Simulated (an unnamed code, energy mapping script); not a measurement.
## FeI2 monolayer: energy mapping under LDA+U (1.49 eV)

Aim: the exchange couplings of FeI2 monolayer from the energies of a few collinear orders, and the ordering temperature that they give.

Program: the unnamed code. Level of theory: LDA with U = 1.49 eV on Fe d, ortho-atomic projectors; plane waves, U on orthogonalised atomic orbitals unless named otherwise, collinear spin, no spin–orbit coupling. Results are calculated unless marked as measured.

## 1. Set-up

The cell holds 3 atoms: 1 Fe and 2 I. Its edges and angles: a = 4.040 Å, b = 4.040 Å, c = 18.375 Å, α = 90.0°, β = 90.0°, γ = 120.0°. It derives from FeI2. one layer cut from the bulk crystal, unrelaxed, 15 A of vacuum. Vacuum lies along c.

A Hubbard U penalises fractional filling of the shell. It raises the cost of virtual hops to the neighbours, so couplings that rest on such hops usually weaken.

## 2. Probe run

One run in the crystal's own cell, under LDA with U = 3.6 eV on Fe d, ortho-atomic projectors, shows which elements keep a moment. Transition or f elements with 0.3 μB or more enter the spin model; moments induced on other atoms do not.

input.yaml reads:

```yaml
crystal:
  lattice:
    - [4.040000213, 0.0, 0.0]
    - [-2.020000106, 3.498742816, 0.0]
    - [0.0, 0.0, 18.375]
  atoms:
    - { symbol: Fe, position: [0.0, 0.0, 0.5], spin: 4.0 }
    - { symbol: I, position: [0.666666667, 0.333333333, 0.591837] }
    - { symbol: I, position: [0.333333333, 0.666666667, 0.408163] }
magnetization:
  spin_polarized: true
kpoints:
  mp_grid: { grid: [7, 7, 1] }
hamiltonian:
  xc: lda
  hubbard:
    sites: [{ species: Fe, l: d, u_eff: 3.6 }]
    projectors: ortho-atomic
scf:
  occupations: { method: fermi_dirac, width: 0.05 }
output:
  eigenvalues: true
```

Launch:

```
$ dft run input.yaml --threads 4 --pin off --max-ram 8192MiB --backend cpu --events-out ev --progress --plain --runs-dir out
```

Numbers of over 12 decimals in the logs are rounded to 6 here.

Log:

```text
Engine: dft, aarch64-unknown-linux-gnu
Pseudopotentials: kind: paw
Pseudopotential: Fe, paw, valence charge 16, recommended cutoff 420 eV (normal), Fe.paw
Pseudopotential: I, paw, valence charge 17, recommended cutoff 420 eV (normal), I.paw
Functional definition: SPW92
  exchange = slater_x
  correlation = pw_c
Crystal: 3 atoms, lattice volume = 259.729 Å³
Basis set: ecut = 420 eV, 5125 PW (Γ)
Bands: 33, of which v1, the nominal top of the filled ones, is band 25 counted from 1 (24 counted from 0)
Symmetry: 12 space group operations
Space group: P-3m1 (ITA 164), of the structure as read, at distance tolerance 6.4e-5 Å
Magnetic group: BNS 164.85 (UNI 1315), of the structure as read, at distance tolerance 6.4e-5 Å
k-points: 8 of 49
Non-local potential: Fe, projectors of the file, l = 0: 3, l = 1: 2, l = 2: 3, l = 3: 1
Non-local potential: I, projectors of the file, l = 0: 2, l = 1: 2, l = 2: 2, l = 3: 2
PAW form: soft (Blöchl's): semilocal exchange-correlation on the pseudo side does not see the compensation charge
PAW frozen core: Fe, regenerated for the run's functional, and the local potential with it (the file was generated under x = pbe(κ = 0.804, μ = 0.219515), c = pbe(β = 0.066725))
PAW frozen core: I, regenerated for the run's functional, and the local potential with it (the file was generated under x = pbe(κ = 0.804, μ = 0.219515), c = pbe(β = 0.066725))
PAW one-centre angular grid: Fe, 590 points (default); XC on 64 Gauss nodes
PAW one-centre angular grid: I, 590 points (default); XC on 64 Gauss nodes
Initial density: superposition of atomic densities (neutral atoms: chi_scale 0, normalization atom)
Starting moments: Σ|m| = 4 μB on 1 of 3 sites
Initial wavefunctions: pseudopotential atomic-orbital guess
Functional: x = slater, c = lda
iter 1 solved again at ethr=5.54e-4 eV; its pass at ethr=3.10e-3 eV (dr2=2.77e-1 eV) is discarded
SCF iter   1: F=—  HF=-19129.110619 eV  |F-HF|=—  |Δ(HF+E_count)|=         —  Δρ=1.06e-2 (↑4.75e-3 ↓1.06e-2)  dr2=2.98e-1  dr2_m=8.67e-2  M=4.000 μB ∫|m|=4.006 μB  β_m=0.30  ethr=5.54e-4  ⟨swp⟩=2.1  Hψ=3678  notcnv=0
preconditioner: auto → none  [metal: Δε(μ)=0.071 eV  Ē_g=9.491 eV  σ=0.050 eV  W_gap=0.34  n_scr=54 (ndim 8)  ℏωp=10.8 eV  f_vac=0.623  D(μ)=4.46/eV (n_scr^D=10)  sad-step TF]
SCF iter   2: F=—  HF=-19129.216590 eV  |F-HF|=—  |Δ(HF+E_count)|=   1.06e-1  Δρ=6.47e-3 (↑4.74e-3 ↓6.47e-3)  dr2=1.16e-1  dr2_m=4.37e-2  M=4.000 μB ∫|m|=4.009 μB  β_m=1.00  ethr=5.54e-4  ⟨swp⟩=2.9  Hψ=785  notcnv=0
SCF iter   3: F=—  HF=-19129.308545 eV  |F-HF|=—  |Δ(HF+E_count)|=   9.20e-2  Δρ=2.38e-3 (↑2.38e-3 ↓2.29e-3)  dr2=2.82e-2  dr2_m=6.83e-4  M=4.000 μB ∫|m|=4.020 μB  β_m=0.30  ethr=2.32e-4  ⟨swp⟩=3.1  Hψ=837  notcnv=0  defer=13
[...]
spin=Collinear: Resta preconditioning applied to the charge; magnetization (m = ρ↑ − ρ↓) channel mixes plain (no charge-response kernel on spin).
[...]
SCF 3 converged in 14 iterations: F = -19130.165247 eV  dr2 = 8.13e-15
[...]
eigensolver tolerance schedule: the retry pair's looser diagonalisation over-reported the residual by 22050.68 of it (diagonalisation noise at an unbounded share of the residual, at the tolerance the schedule requests for it); recorded, not acted on — ethr = c·dr2/N_el stays at c = 1.0e-1
[...]
spin=Collinear: Resta preconditioning applied to the charge; magnetization (m = ρ↑ − ρ↓) channel mixes plain (no charge-response kernel on spin).
[...]
SCF 4 converged in 3 iterations: F = -19130.165247 eV  dr2 = 1.29e-8
Symmetry: 2 space group operations
k-points: 25 of 49
[...]
spin=Collinear: Resta preconditioning applied to the charge; magnetization (m = ρ↑ − ρ↓) channel mixes plain (no charge-response kernel on spin).
[...]
an SCF along what the orbitals of the run's state read of its open shells (or to have them read: on a GPU, or by another smearing), with 10 of the crystal's symmetry operations given up (25 k-points in place of 8), reached no lower state that the run goes on to. This is no proof of a minimum
SCF converged after 3 iterations
Magnetization: 4.0000 μB (27.0000 up, 23.0000 down)
Absolute magnetization: 4.0084 μB (∫|ρ↑−ρ↓|, with the PAW one-centre terms)
Spin contamination: 0.0092 ħ² per cell (⟨S²⟩ above its minimum at these occupations)
Per-site moments (μB) at R_I (Å): [(3.579891, 1.187556), (0.102067, 1.187556), (0.102067, 1.187556)]
Free energy (F): -19130.165247 eV
Harris-Foulkes:  -19130.165247 eV  (|F-HF|=1.04e-8)
Internal energy: -19130.165247 eV  (E = F + TS)
E sigma→0 (E₀):  -19130.165247 eV
Entropy (-TS):   -0.000000 eV (-0.000 meV/atom)
Fermi energy:    -0.644085 eV
--- Per-component energies (eV) ---
  E_band       = -1539.458087
  E_kinetic    = 717.901866
  E_local      = -32165.887486  (includes V_loc(G=0)·N_el)
  E_nonlocal   = 63.317241
  E_hartree    = 15701.142334
  E_xc         = -366.093516
  E_vxc        = -401.547616  (∫ρ·V_xc dr)
  E_hubbard    = 0.693850  (on-site DFT+U / exact-exchange correction)
  E_vhub       = -10.141483  (the Hubbard potential's part of the band-sum identity)
  E_paw        = -10630.668542  (= ΣΔE_a)
  E_vpaw       = -1145.386661  (= ΣTr[D̂ρ^β])
  E_aug_tail   = 0.001006  (compensation charges beyond the density's cutoff)
  E_ewald      = 7547.464036
  E_core_change = 1.963966  (= ΣΔE_core)
  E_smearing   = -0.000000  (= −TS)
  E_closure    = -0.000000  (closes the sum)
  Σ components = -19130.165247   (vs F -19130.165247, Δ=0.00e0)
--- Band table (eV; the first three rows and the last of 32) ---
  k-point 0 ↑: bands = [... 21 lower, -4.8800, -2.7576, -1.7868, -1.7473, -1.3202, -1.2553, 2.0502, 3.0900, ... 4 higher]
  k-point 1 ↑: bands = [... 21 lower, -4.8631, -2.6688, -2.5683, -2.0664, -2.0098, -1.3469, 2.6560, 3.7675, ... 4 higher]
  k-point 2 ↑: bands = [... 21 lower, -4.8044, -3.8320, -3.1739, -2.5487, -2.2314, -1.5077, 2.2987, 3.7563, ... 4 higher]
  k-point 15 ↓: bands = [... 21 lower, -2.8233, -2.2280, -0.0154, 0.7327, 0.7480, 1.4003, 2.2927, 3.7896, ... 4 higher]
Occupation matrices written to <dir>
```

Wall time 1.8 min (4 threads of Arm Neoverse V1, shared host); peak memory 1.2 GiB; 7.2 min of CPU time.

In the SCF lines HF is the Harris–Foulkes energy and dr2 the Hartree energy of the density residual, in eV; the loop may stop once dr2 is under the threshold and the program's other checks hold. Hψ counts applications of the Hamiltonian.

Spin moment in the sphere by atom:

```
atom  spin moment in the sphere (μB)
 Fe1                            3.58
  I2                            0.10
  I3                            0.10
```

The run ends ferromagnetic; Fe carries the moments.

## 3. One set of occupation matrices for all orders

A corrected shell can settle in several orbital fillings. One parallel run, with an occupation width a fifth wider than the orders use, therefore is to supply the occupation matrices. All orders start from them.

input.yaml, the sections that differ from step 2:

```yaml
kpoints:
  mp_grid: { grid: [6, 6, 1] }
hamiltonian:
  xc: lda
  hubbard:
    sites: [{ species: Fe, l: d, u_eff: 1.49 }]
    projectors: ortho-atomic
scf:
  occupations: { method: fermi_dirac, width: 0.06 }
# crystal, magnetization, output: as in step 2
```

Log:

```text
[...]
Crystal: 3 atoms, lattice volume = 259.729 Å³
Basis set: ecut = 420 eV, 5125 PW (Γ)
Bands: 33, of which v1, the nominal top of the filled ones, is band 25 counted from 1 (24 counted from 0)
Symmetry: 12 space group operations
[...]
k-points: 7 of 36
[...]
Starting moments: Σ|m| = 4 μB on 1 of 3 sites
[...]
SCF iter  20: F=-19130.500883 eV  HF=-19130.500883 eV  |F-HF|=9.09e-11  |Δ(HF+E_count)|=  4.84e-10  Δρ=1.53e-7 (↑9.39e-8 ↓1.53e-7)  dr2=1.02e-10  dr2_m=5.83e-12  M=4.000 μB ∫|m|=4.013 μB  ethr=1.15e-12  ⟨swp⟩=1.0  Hψ=1317  notcnv=0
SCF 1 converged in 20 iterations: F = -19130.500883 eV  dr2 = 1.02e-10
[...]
Symmetry: 4 space group operations
k-points: 13 of 36
[...]
SCF 2 converged in 18 iterations: F = -19130.616454 eV  dr2 = 1.35e-14
[...]
SCF 3 converged in 7 iterations: F = -19130.618945 eV  dr2 = 3.95e-9
[...]
SCF 4 converged in 3 iterations: F = -19130.618945 eV  dr2 = 2.18e-8
Symmetry: 2 space group operations
k-points: 20 of 36
[...]
the search or the solves at the SCF's close seem to have found levels that the self-consistency loop had missed (the run counts 1). By its estimate they hold under 1e-12 electrons; where the run keeps them, the occupations were computed again with them
SCF converged after 3 iterations
Magnetization: 3.9991 μB (26.9996 up, 23.0004 down)
Absolute magnetization: 4.0111 μB (∫|ρ↑−ρ↓|, with the PAW one-centre terms)
[...]
Per-site moments (μB) at R_I (Å): [(3.486311, 1.187556), (0.136746, 1.187556), (0.136746, 1.187556)]
Free energy (F): -19130.618945 eV
[...]
Internal energy: -19130.617202 eV  (E = F + TS)
E sigma→0 (E₀):  -19130.618074 eV
Entropy (-TS):   -0.001743 eV (-0.581 meV/atom)
Fermi energy:    -0.812924 eV
[...]
--- Band table (eV; the first three rows and the last of 26) ---
  k-point 0 ↑: bands = [... 21 lower, -3.7513, -2.7708, -1.7935, -1.7531, -1.1732, -1.0963, 2.1101, 3.1575, ... 4 higher]
  k-point 1 ↑: bands = [... 21 lower, -3.8672, -2.6896, -2.5879, -2.0674, -2.0362, -1.2373, 2.8161, 3.7760, ... 4 higher]
  k-point 2 ↑: bands = [... 21 lower, -4.1241, -3.5296, -3.2055, -2.6531, -1.9797, -1.4075, 2.0990, 3.7803, ... 4 higher]
  k-point 12 ↓: bands = [... 21 lower, -2.8227, -1.1613, -0.6264, 0.0884, 0.5027, 1.0499, 2.2477, 3.7772, ... 4 higher]
Occupation matrices written to <dir>
```

The job ended after 90 s (4 threads; peak memory 1.1 GiB; 5.8 min of CPU time).

This step gave:

| Item | Value |
| --- | --- |
| final state | ferromagnetic |
| electrons in the corrected shells | 6.496 e |
| largest moment | 3.486 μB |

## 4. Order 1: parallel, cell A of 6 atoms

The parallel order is the zero of energy for this cell and mesh.

input.yaml reads:

```yaml
crystal:
  lattice:
    - [4.040000213, 0.0, 0.0]
    - [-4.040000212, 6.997485632, 0.0]
    - [0.0, 0.0, 18.375]
  atoms:
    - { symbol: Fe, position: [0.0, 0.0, 0.5], spin: 4.0 }
    - { symbol: Fe, position: [0.0, 0.5, 0.5], spin: 4.0 }
    - { symbol: I, position: [0.666666667, 0.166666666, 0.591837] }
    - { symbol: I, position: [0.666666667, 0.666666667, 0.591837] }
    - { symbol: I, position: [0.333333333, 0.333333334, 0.408163] }
    - { symbol: I, position: [0.333333333, 0.833333333, 0.408163] }
magnetization:
  spin_polarized: true
kpoints:
  mp_grid: { grid: [6, 3, 1] }
hamiltonian:
  xc: lda
  hubbard:
    sites:
      - { species: Fe, l: d, u_eff: 1.49 }
      - { site: 0, l: d, u_eff: 1.49, starting_ns: [{ spin: up, occupation_matrix: fe1_major }, { spin: down, occupation_matrix: fe1_minor }] }
      - { site: 1, l: d, u_eff: 1.49, starting_ns: [{ spin: up, occupation_matrix: fe1_major }, { spin: down, occupation_matrix: fe1_minor }] }
    projectors: ortho-atomic
    occupation_matrices:
      fe1_major:
        matrix:
          - [0.998, 0.0, 0.0, 0.0, 0.0]
          - [0.0, 0.997, 0.0, -0.001, 0.001]
          - [0.0, 0.0, 0.997, 0.0, -0.001]
          - [0.0, -0.001, 0.0, 0.996, -0.001]
          - [0.0, 0.001, -0.001, -0.001, 0.997]
      fe1_minor:
        matrix:
          - [0.046, -0.006, 0.003, -0.003, 0.005]
          - [-0.006, 0.252, 0.124, 0.17, 0.034]
          - [0.003, 0.124, 0.395, 0.23, 0.17]
          - [-0.003, 0.17, 0.23, 0.577, 0.29]
          - [0.005, 0.034, 0.17, 0.29, 0.242]
scf:
  occupations: { method: fermi_dirac, width: 0.05 }
output:
  eigenvalues: true
  write_density: true
  write_potential: true
  elf: true
  volumetric_format: npy
```

Log:

```text
Warning: crystal.symmetry: narrowed to the stabiliser of the occupation matrices — unitary ops 8 → 4; lowered by the specified shells (site 0, l: d), (site 1, l: d); largest admitted image defect 4.4e-16, smallest excluded 5.8e-1 — at a splitting's scale: the group the occupation matrices' own texture admits
[...]
Crystal: 6 atoms, lattice volume = 519.458 Å³
Basis set: ecut = 420 eV, 10211 PW (Γ)
Bands: 65, of which v1, the nominal top of the filled ones, is band 50 counted from 1 (49 counted from 0)
Symmetry: 4 space group operations
k-points: 10 of 18
[...]
Starting moments: Σ|m| = 8 μB on 2 of 6 sites
[...]
SCF iter  17: F=-38261.237487 eV  HF=-38261.237487 eV  |F-HF|=1.67e-10  |Δ(HF+E_count)|=  8.00e-11  Δρ=2.98e-7 (↑1.08e-7 ↓2.98e-7)  dr2=3.41e-10  dr2_m=9.46e-11  M=7.999 μB ∫|m|=8.022 μB  ethr=1.21e-12  ⟨swp⟩=1.0  Hψ=3505  notcnv=0
SCF 1 converged in 17 iterations: F = -38261.237487 eV  dr2 = 3.41e-10
[...]
WARN: The output density's exchange-correlation potential varies sharply where the density is thin. Do not read a vacuum level from v_tot or v_xc, or from such a field of the output density. On a cell that repeats whose density bears no net charge and no dipole along the vacuum's axis use v_es (v_loc + v_h of the components); under efield.dipole_correction with no amplitude use v_es + v_field, which holds any externa [...]
SCF converged after 17 iterations
an eigenvalue changed by more than its tolerance at an iteration that met the thresholds in force, so the SCF went on 4 times, its first undamped step at iteration 14: the last check found none over its tolerance
Magnetization: 7.9993 μB (53.9997 up, 46.0003 down)
Absolute magnetization: 8.0232 μB (∫|ρ↑−ρ↓|, with the PAW one-centre terms)
[...]
Per-site moments (μB) at R_I (Å): [(3.486539, 1.187556), (3.486539, 1.187556), (0.136791, 1.187556), (0.136791, 1.187556), (0.136791, 1.187556), (0.136791, 1.187556)]
Free energy (F): -38261.237487 eV
[...]
Internal energy: -38261.236220 eV  (E = F + TS)
E sigma→0 (E₀):  -38261.236854 eV
Entropy (-TS):   -0.001266 eV (-0.211 meV/atom)
Fermi energy:    -0.822215 eV
[...]
--- Specified on-site occupations, and those of the state reported ---
  electrons in the specified blocks: 12.9940 specified, 12.9924 found
  site 0 (l=d) ↓: largest change of an orbital's occupation 0.0018; electrons 1.5120 specified, 1.5113 found; spectral distance 0.0014
[...]
site 0 (l=d) ↑: largest change of an orbital's occupation 0.0010; electrons 4.9850 specified, 4.9849 found; spectral distance 0.0009
[...]
--- Band table (eV; the first three rows and the last of 20) ---
  k-point 0 ↑: bands = [... 46 lower, -2.9866, -2.7707, -1.8154, -1.7936, -1.7530, -1.4733, -1.1733, -1.0962, ... 11 higher]
  k-point 1 ↑: bands = [... 46 lower, -2.6896, -2.6530, -2.5880, -2.0675, -2.0363, -1.9798, -1.4076, -1.2373, ... 11 higher]
  k-point 2 ↑: bands = [... 46 lower, -3.0967, -2.6895, -2.5880, -2.0997, -2.0675, -2.0363, -1.7222, -1.2373, ... 11 higher]
  k-point 9 ↓: bands = [... 46 lower, -0.3283, -0.1245, 0.0495, 0.0737, 0.2730, 0.3501, 0.8664, 0.9806, ... 11 higher]
Occupation matrices written to <dir>
```

Elapsed: 29 s, on 4 threads; peak memory 1.5 GiB.

Spin moment in the sphere by atom:

```
atom  spin moment in the sphere (μB)
 Fe1                            3.49
 Fe2                            3.49
  I3                            0.14
  I4                            0.14
  I5                            0.14
  I6                            0.14
```

The run ends ferromagnetic.

Spin density in the cb plane at fractional x = 0.000, with atoms of Fe within 0.2 Å of it.

Ten even steps from '0' (0.0 e/Å³) to '9' (6.2 e/Å³), each cell a mean:
```
00000000000000000000036200000000000000000000
00000000000000000000000000000000000000000000
00000000000000000000000000000000000000000000
00000000000000000000000000000000000000000000
00000000000000000000000000000000000000000000
00000000000000000000000000000000000000000000
00000000000000000000000000000000000000000000
00000000000000000000000000000000000000000000
00000000000000000000045100000000000000000000
00000000000000000000169200000000000000000000
00000000000000000000012100000000000000000000
00000000000000000000000000000000000000000000
00000000000000000000000000000000000000000000
00000000000000000000000000000000000000000000
00000000000000000000000000000000000000000000
00000000000000000000000000000000000000000000
00000000000000000000000000000000000000000000
00000000000000000000011000000000000000000000
00000000000000000000169200000000000000000000
```
Columns run along c (18.4 Å), rows up along b (8.1 Å). Atoms in or near the plane, at fractional coordinates: Fe at (0.50, 0.00), Fe at (0.50, 0.50).

ELF in the cb plane at fractional x = 0.000, with atoms of Fe within 0.2 Å of it. It is the smooth field of the valence electrons, not physical close to the nuclei.

Values, 10 rows by 16 columns, each cell a mean:
```
0.00 0.00 0.00 0.00 0.00 0.05 0.15 0.29 0.36 0.17 0.06 0.01 0.00 0.00 0.00 0.00
0.00 0.00 0.00 0.00 0.04 0.38 0.62 0.32 0.26 0.63 0.46 0.07 0.00 0.00 0.00 0.00
0.00 0.00 0.00 0.00 0.08 0.56 0.71 0.43 0.33 0.69 0.63 0.14 0.00 0.00 0.00 0.00
0.00 0.00 0.00 0.00 0.03 0.28 0.53 0.28 0.23 0.51 0.34 0.05 0.00 0.00 0.00 0.00
0.00 0.00 0.00 0.00 0.00 0.02 0.10 0.34 0.44 0.11 0.03 0.00 0.00 0.00 0.00 0.00
0.00 0.00 0.00 0.00 0.00 0.05 0.16 0.29 0.36 0.17 0.07 0.01 0.00 0.00 0.00 0.00
0.00 0.00 0.00 0.00 0.04 0.38 0.62 0.32 0.26 0.62 0.45 0.07 0.00 0.00 0.00 0.00
0.00 0.00 0.00 0.00 0.08 0.56 0.71 0.43 0.33 0.70 0.63 0.14 0.00 0.00 0.00 0.00
0.00 0.00 0.00 0.00 0.03 0.28 0.53 0.28 0.23 0.52 0.34 0.05 0.00 0.00 0.00 0.00
0.00 0.00 0.00 0.00 0.00 0.02 0.10 0.34 0.44 0.10 0.03 0.00 0.00 0.00 0.00 0.00
```
Columns run along c (18.4 Å), rows up along b (8.1 Å). Atoms in or near the plane, at fractional coordinates: Fe at (0.50, 0.00), Fe at (0.50, 0.50).

[end of part 1 of 3]

[Logs and program files are shortened in this print: banners, set-up blocks, solver, clock and traceback lines can be left out without a mark of their own.]

[Logs are printed without paths, hosts, clocks, repeated set-up lines and the standing remarks that a program may print on its own settings, such as how far it seeks lower states.]

[Hosts, paths, dates, database ids (printed as entryN), source tags and the programs' standing remarks are cut or masked in the printed files.]

[Where a cell is said to come from a database of computed structures, the database is the Materials Project.]
